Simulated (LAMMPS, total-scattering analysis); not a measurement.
# Two runs on (Cs0.54,Li0.28,Rb0.18)(F0.44,Cl0.56), one of them wrong

Both are classical molecular dynamics (LAMMPS) with the embedded-ion method for alkali halides (Zhou, file ffield.eim of the LAMMPS distribution). The totals are in Faber–Ziman form. Below 4 Å⁻¹ the partials are summed on the cell's own reciprocal vectors (from 0.24 Å⁻¹) and folded with a Gaussian of σ = 0.07 Å⁻¹; above it they are transforms of g(r) out to 12.9 Å, tapered over the last 40 %. X-rays take neutral-atom form factors, neutrons coherent lengths (Cs 5.42, Li -1.93, Rb 7.08, F 5.654, Cl 9.5792 fm). Absorption by Li is ignored. G(r) = 4πrρ₀[g(r) − 1] carries the resolution of a Lorch-windowed transform up to 22 Å⁻¹. The patterns are simulated, not measured. The embedded-ion model was fitted to crystals and melts far too high, so its liquids freeze or slow down where the real salt flows.

## First run

in.lmp:

```
# melt and quench of (Cs0.54,Li0.28,Rb0.18)(F0.44,Cl0.56)
units metal
atom_style charge
boundary p p p
region box block 0 27.4790 0 27.4790 0 27.4790
create_box 5 box
mass 1 132.9055   # Cs
mass 2 6.9400   # Li
mass 3 85.4678   # Rb
mass 4 18.9984   # F
mass 5 35.4500   # Cl
create_atoms 1 random 161 3523 NULL overlap 2.2 maxtry 2000
create_atoms 2 random 85 3530 NULL overlap 2.2 maxtry 2000
create_atoms 3 random 54 3537 NULL overlap 2.2 maxtry 2000
create_atoms 4 random 133 3544 NULL overlap 2.2 maxtry 2000
create_atoms 5 random 167 3551 NULL overlap 2.2 maxtry 2000
set type 1 charge 1
set type 2 charge 1
set type 3 charge 1
set type 4 charge -1
set type 5 charge -1
pair_style eim
pair_coeff * * Cs Li Rb F Cl ffield.eim Cs Li Rb F Cl
neigh_modify delay 0 every 1 check yes
thermo_style custom step time temp pe press density
thermo_modify norm yes
timestep 0.002
thermo 100
minimize 1e-4 1e-4 200 2000
reset_timestep 0
velocity all create 1800 3524 mom yes dist gaussian
fix lim all nve/limit 0.05
fix lan all langevin 1800 1800 0.2 3525 zero yes
thermo 500
run 1000 post no
unfix lim
unfix lan
thermo 1333
fix md all nvt temp 1800 1800 0.2
run 4000 post no
unfix md
thermo 500
fix md all nvt temp 1800 1700 0.2
run 1000 post no
unfix md
thermo 100
fix md all npt temp 1700 1600 0.2 iso 0 0 2
run 500 post no
unfix md
thermo 1250
fix md all npt temp 1600 1600 0.2 iso 0 0 2
run 2500 post no
unfix md
print "== production at 1600 K"
dump d all custom 200 s0.traj id type xu yu zu
dump_modify d sort id format float %.3f
thermo 100
fix md all npt temp 1600 1600 0.2 iso 0 0 2
run 4000 post no
unfix md
undump d
```

```console
$ lmp -in in.lmp -log none -nocite
```

```text
[a thinned log: between the lines shown up to 5 are left out unmarked, longer gaps are marked]
LAMMPS (22 Jul 2025 - Update 4)
Created orthogonal box = (0 0 0) to (27.479 27.479 27.479)
Created 161 atoms
Created 85 atoms
Created 54 atoms
Created 133 atoms
Created 167 atoms
   Step          Time           Temp          PotEng         Press         Density
         0   0              0              14.464272      3018064.7      2.8049625
       100   0.2            0             -2.6017978     -38280.098      2.8049625
       200   0.4            0             -2.7588499     -53037.033      2.8049625
Loop time of 0.872209 s on 1 MPI rank(s) for 200 steps with 600 atoms
Minimization stats:
  Stopping criterion = max iterations
[... 33 lines left out ...]
      9000   18             1705.184      -2.9119444     -3718.94        3.2514798
Loop time of 8.64794 s on 1 MPI rank(s) for 2500 steps with 600 atoms
== production at 1600 K (one thermo line in eight is kept)
   Step          Time           Temp          PotEng         Press         Density
      9000   18             1705.184      -2.9119444     -3718.94        3.2514798
      9800   19.6           1508.0627     -2.912013       1610.4513      3.2629209
     10600   21.2           1523.2221     -2.9301532      1407.3235      3.3093481
     11400   22.8           1586.3332     -2.9475626      2919.4281      3.3400651
     12200   24.4           1501.6767     -2.9425182     -7088.4074      3.3403853
     13000   26             1590.6423     -2.9540909     -3080.9908      3.3618664
Loop time of 13.4643 s on 1 MPI rank(s) for 4000 steps with 600 atoms
```

Run time: 42 s on 1 thread of Arm Neoverse V2, with other jobs on the host, peak memory 0.1 GiB.

## Second run

in.lmp:

```
# melt and quench of (Cs0.54,Li0.28,Rb0.18)(F0.44,Cl0.56)
units metal
atom_style charge
boundary p p p
region box block 0 27.4790 0 27.4790 0 27.4790
create_box 5 box
mass 1 132.9055   # Cs
mass 2 6.9400   # Li
mass 3 85.4678   # Rb
mass 4 18.9984   # F
mass 5 35.4500   # Cl
create_atoms 1 random 161 3525 NULL overlap 2.2 maxtry 2000
create_atoms 2 random 85 3532 NULL overlap 2.2 maxtry 2000
create_atoms 3 random 54 3539 NULL overlap 2.2 maxtry 2000
create_atoms 4 random 133 3546 NULL overlap 2.2 maxtry 2000
create_atoms 5 random 167 3553 NULL overlap 2.2 maxtry 2000
set type 1 charge 1
set type 2 charge 1
set type 3 charge 1
set type 4 charge -1
set type 5 charge -1
pair_style eim
pair_coeff * * Cs Li Rb F Cl ffield.eim Cs Li Rb F Cl
neigh_modify delay 0 every 1 check yes
thermo_style custom step time temp pe press density
thermo_modify norm yes
timestep 0.002
thermo 100
minimize 1e-4 1e-4 200 2000
reset_timestep 0
velocity all create 300 3526 mom yes dist gaussian
fix lim all nve/limit 0.05
fix lan all langevin 300 300 0.2 3527 zero yes
thermo 500
run 1000 post no
unfix lim
unfix lan
thermo 166
fix md all nvt temp 300 300 0.2
run 500 post no
unfix md
thermo 1250
fix md all npt temp 300 300 0.2 iso 0 0 2
run 2500 post no
unfix md
print "== production at 300 K"
dump d all custom 200 s0.traj id type xu yu zu
dump_modify d sort id format float %.3f
thermo 100
fix md all npt temp 300 300 0.2 iso 0 0 2
run 4000 post no
unfix md
undump d
```

```console
$ lmp -in in.lmp -log none -nocite
```

```text
[a thinned log: between the lines shown up to 5 are left out unmarked, longer gaps are marked]
LAMMPS (22 Jul 2025 - Update 4)
Created orthogonal box = (0 0 0) to (27.479 27.479 27.479)
Created 161 atoms
Created 85 atoms
Created 54 atoms
Created 133 atoms
Created 167 atoms
   Step          Time           Temp          PotEng         Press         Density
         0   0              0              12.79022       2680910        2.8049625
       100   0.2            0             -2.5760547     -32864.934      2.8049625
       200   0.4            0             -2.7723197     -55341.362      2.8049625
Loop time of 0.827804 s on 1 MPI rank(s) for 200 steps with 600 atoms
Minimization stats:
  Stopping criterion = max iterations
[... 6 lines left out ...]
       500   1              327.37236     -2.7981874     -51399.035      2.8049625
[... 9 lines left out ...]
   Step          Time           Temp          PotEng         Press         Density
      4000   8              299.9761      -3.0803468      2033.9733      3.4430666
Loop time of 8.16384 s on 1 MPI rank(s) for 2500 steps with 600 atoms
== production at 300 K (one thermo line in eight is kept)
   Step          Time           Temp          PotEng         Press         Density
      4000   8              299.9761      -3.0803468      2033.9733      3.4430666
      4800   9.6            313.53832     -3.0988667      6072.4177      3.4848615
      5600   11.2           321.44808     -3.1144674      5920.9418      3.4956432
      6400   12.8           313.88144     -3.1197571      232.557        3.4900778
      7200   14.4           307.55868     -3.123888      -413.08446      3.4870038
      8000   16             291.3082      -3.1246118      2733.9784      3.4958525
Loop time of 13.223 s on 1 MPI rank(s) for 4000 steps with 600 atoms
```

It took 26 s on 1 thread of Arm Neoverse V2, on a shared host, peak memory 0.14 GiB.

**Question.** What is wrong with the second run?

The fault: melt too cold, so the random start never mixes. The random start must be melted until it forgets itself.

[Logs are printed without paths, hosts, clocks, repeated set-up lines and the standing remarks that a program may print on its own settings, such as how far it seeks lower states.]
